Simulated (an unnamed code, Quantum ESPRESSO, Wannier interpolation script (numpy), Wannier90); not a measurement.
# 1T MoFI monolayer in the unnamed code and in Quantum ESPRESSO with Wannier90, part 2 of 2

Aim: run one cell of 1T MoFI monolayer through two programs and see how far the Hall conductivities agree.

unnamed code, and Quantum ESPRESSO with Wannier90; PBE with U = 1 eV on Mo, plane waves, spinors with spin–orbit coupling; Wannier interpolation.

So far, Hall conductivity along the spin axis (e²/h): step 7 (Berry-phase sums) -0.553.

## 11. Wannier90

The subspace is chosen for smoothness across the zone with the frozen states kept; with no localisation steps the functions are the projections of the trial orbitals on that subspace.

File w.win:

```
num_wann = 28
num_bands = 94
exclude_bands = 1-8
dis_win_max = 19.46
dis_froz_max = 3.12
dis_num_iter = 40
dis_conv_tol = 1e-7
dis_mix_ratio = 0.8
num_iter = 0
conv_tol = 1e-6
conv_window = 4
num_print_cycles = 50
guiding_centres = true
spinors = true
spn_formatted = true
write_u_matrices = true
begin projections
f=-0.000000,-0.000000,0.514181:s;d
f=0.333333,0.666667,0.577890:s;p
f=0.666667,0.333333,0.407930:s;p
end projections
begin unit_cell_cart
ang
 3.68637253 0.00000000 0.00000000
 -1.84318626 3.19249225 -0.00000000
 0.00000000 -0.00000000 15.96000000
end unit_cell_cart
begin atoms_frac
Mo -0.00000000 -0.00000000 0.51418075
F 0.33333333 0.66666667 0.57788965
I 0.66666667 0.33333333 0.40792960
end atoms_frac
mp_grid = 4 4 1
begin kpoints
 0.0000000000 0.0000000000 0.0000000000
 0.0000000000 0.2500000000 0.0000000000
 0.0000000000 0.5000000000 0.0000000000
 ... (the rest of the uniform mesh)
end kpoints
```

Started as:

```bash
> OMP_NUM_THREADS=1 mpirun -n 4 wannier90.x w > wannier90.out
```

Wannier90's subspace iteration was stopped at its cap, which is common practice; the check of the interpolation is the first test of the model.

This step gave:

```
gauge-invariant spread : 29.35 Å²
diagonal spread        : 0.07573 Å²
off-diagonal spread    : 10.58 Å²
total spread           : 40.00 Å²
```

Interpolated by postw90 (geninterp) along a path through the zone, the model misses the run's bands near the Fermi energy by 27 meV r.m.s. (162 meV at most).

## 12. Sums over the zone

The same sums are made on Wannier90's model.

A script takes Wannier90's subspace and gauge as they are, with no iterations of its own, and reads the exact spin matrices. Pairs of states closer than 0.02 eV are damped in the spin and orbital sums (the key broadening serves the optics alone). Meshes are rounded to multiples of the Wannier mesh, and the results are averaged over the point group, which imposes its zeros and equalities. The cell holds 16.0 Å along the normal, vacuum included. Logs give S/cm of that cell; tables and results give the sheet's conductance, and components with a current or field along the normal have no meaning. The axis is that of the majority spin, which the programs print as a positive magnetization.

File berry.in:

```
seed = w
model = wannier90
reduce_mesh = true
fermi_energy = 1.13287
temperature = 300
threads = 4
electrons = 20
moments = -0.000 -0.000 1.388  -0.000 0.000 0.041  0.000 -0.000 -0.011
meshes = 52 52 1  108 108 1  164 164 1
outer_window = -23.58 19.46
frozen_window = -23.58 3.12
broadening = 0.2
plane = -0.5 -0.5 -0.0  1 0 0  0 1 0
plane_points = 61
node_window = 0.2
node_mesh = 14
```

Started as:

```bash
> python berry.py berry.in
```

The job ended after 6.6 s (4 threads; peak memory 0.15 GiB; 18 s of CPU time).

Counting electrons on the dense mesh moves the Fermi energy by -45 meV from the typed one; the mesh and smearing of the self-consistent run and the miss of the model all enter. All sums of the script use the moved value.

The model follows the run's bands within 1.5 eV of the Fermi energy to 27 meV r.m.s. and 162 meV at worst, inside the 50 and 400 meV that were set as limits.

On the meshes from coarse to fine the Hall conductance at 300 K reads -0.487, -0.487 and -0.487 e²/h. The last step changes it by under 1 %, so at the Fermi energy the sum has settled for this model.

On the meshes from coarse to fine the spin Hall component z:xy at 300 K reads -0.246, -0.246 and -0.246 (hbar/e) e²/h. The last step changes it by under 1 %, so at the Fermi energy the sum has settled for this model.

## 13. The two chains compared

Potentials: norm-conserving in the unnamed code, norm-conserving in Quantum ESPRESSO (PseudoDojo in both, but not the same files for I). Cutoffs 910 and 966 eV, self-consistent meshes 7×7×1 and 7×7×1, smearing 0.05 and 0.05 eV. U acts on each program's own orbitals.

```
                                              quantity  unnamed  Quantum ESPRESSO
                          Hall conductivity, xy (e²/h)   -0.553            -0.487
                        Nernst conductivity, xy (nA/K)   -0.595            -0.591
                spin Hall conductivity ((hbar/e) e²/h)   -0.274            -0.246
miss along the path near the Fermi energy, r.m.s. (eV)  0.02452            0.0274
```

The runs together. The anomalous Hall conductivity by shift of the Fermi energy, zero at the neutral filling:

```
shift of the Fermi energy (eV)  unnamed (e²/h)  Quantum ESPRESSO (e²/h)
                         -1.50          0.348                      0.3
                         -1.35          0.385                    0.381
                         -1.20          0.705                    0.733
                         -1.05           0.52                    0.489
                         -0.95          0.028                     0.03
                         -0.80          0.002                    0.003
                         -0.65         -0.008                   -0.007
                         -0.50         -0.014                   -0.014
                         -0.35          -0.05                   -0.071
                         -0.20         -0.512                   -0.653
                         -0.05         -0.646                   -0.598
                          0.00         -0.553                   -0.487
                          0.05         -0.438                   -0.387
                          0.20         -0.222                    -0.34
                          0.35           -0.4                     -0.4
                          0.50          -1.26                    -1.20
                          0.65         -0.753                   -0.645
                          0.80          -0.68                    -0.86
                          0.95          0.335                   -0.666
                          1.05         -0.634                    -0.61
                          1.20          -1.20                    -1.27
                          1.35         -0.703                   -0.438
                          1.50          0.133                    0.263
```

## 14. A check by hand

The log gives -118.2 S/cm for a cell 15.96 Å high. A sheet's conductance is that value times the height: -118.2 S/cm × 15.96×10⁻⁸ cm = -1.886×10⁻⁵ S. One quantum is e²/h = 3.874×10⁻⁵ S, so the sheet carries -0.487 e²/h, whatever the vacuum.

## 15. Summary of results

```
Hall conductivity, xy, unnamed           : -0.553 e²/h
Hall conductivity, xy, Quantum ESPRESSO  : -0.487 e²/h
spin Hall conductivity, unnamed          : -0.274 (hbar/e) e²/h
spin Hall conductivity, Quantum ESPRESSO : -0.246 (hbar/e) e²/h
direct gap above the lowest 28 bands     : open
Chern numbers of the planes              : 1
```

**Reading.** The Hall conductivities, -0.553 and -0.487, differ by 12 % of the larger. A finite Chern number means a quantised Hall conductance where the Fermi energy lies in the gap. But these bands overlap the next ones in energy by 0.26 eV, so the system conducts: the index belongs to the lowest 28 bands, and no quantised response follows. A mesh can miss a narrow touching and give a false number, so a finite value wants a check on a finer mesh. Semilocal functionals can invert narrow gaps falsely. The spin Hall conductivities, -0.274 and -0.246, differ by 10 % of the larger. A shift of the Fermi energy by ±0.1 eV moves the largest component of the unnamed-code model between -0.669 and -0.335 e²/h, so doping, disorder or another functional can change it much. Leaving out the off-diagonal position elements (the tight-binding limit) moves the Hall vector by 2.5 %. Over the scan the two curves (xy) lie furthest apart at a shift of 0.90 eV (0.363 against -0.883), which is 85 % of the larger curve's peak. Both models are summed by one script on like meshes, so this tests the states and the Wannier functions, not the sum. The spin operators differ too: projected for the unnamed code, exact for Quantum ESPRESSO. The self-consistent runs give net moments of 2.01 and 2.01 μB a cell. In the results only the spin Hall component with the spin along the moments is given; where spin–orbit splittings are small, it also hangs on the damping of close pairs (0.02 eV here). Only the intrinsic part is computed; wherever there are carriers, scattering adds side-jump and skew parts of either sign. The typed magnetic state was kept; it was not shown to be the lowest, and a real sample may order otherwise.

[Logs and program files are shortened in this print: banners, set-up blocks, solver, clock and traceback lines can be left out without a mark of their own.]

[Logs are printed without paths, hosts, clocks, repeated set-up lines and the standing remarks that a program may print on its own settings, such as how far it seeks lower states.]

[Hosts, paths, dates, database ids (printed as entryN), source tags and the programs' standing remarks are cut or masked in the printed files.]

[Where a cell is said to come from a database of computed structures, the database is the Materials Project.]

[Lattice constants of own cells that a recipe calls measured were typed without a cited source.]

[This study's Quantum ESPRESSO runs used version 7.5.]
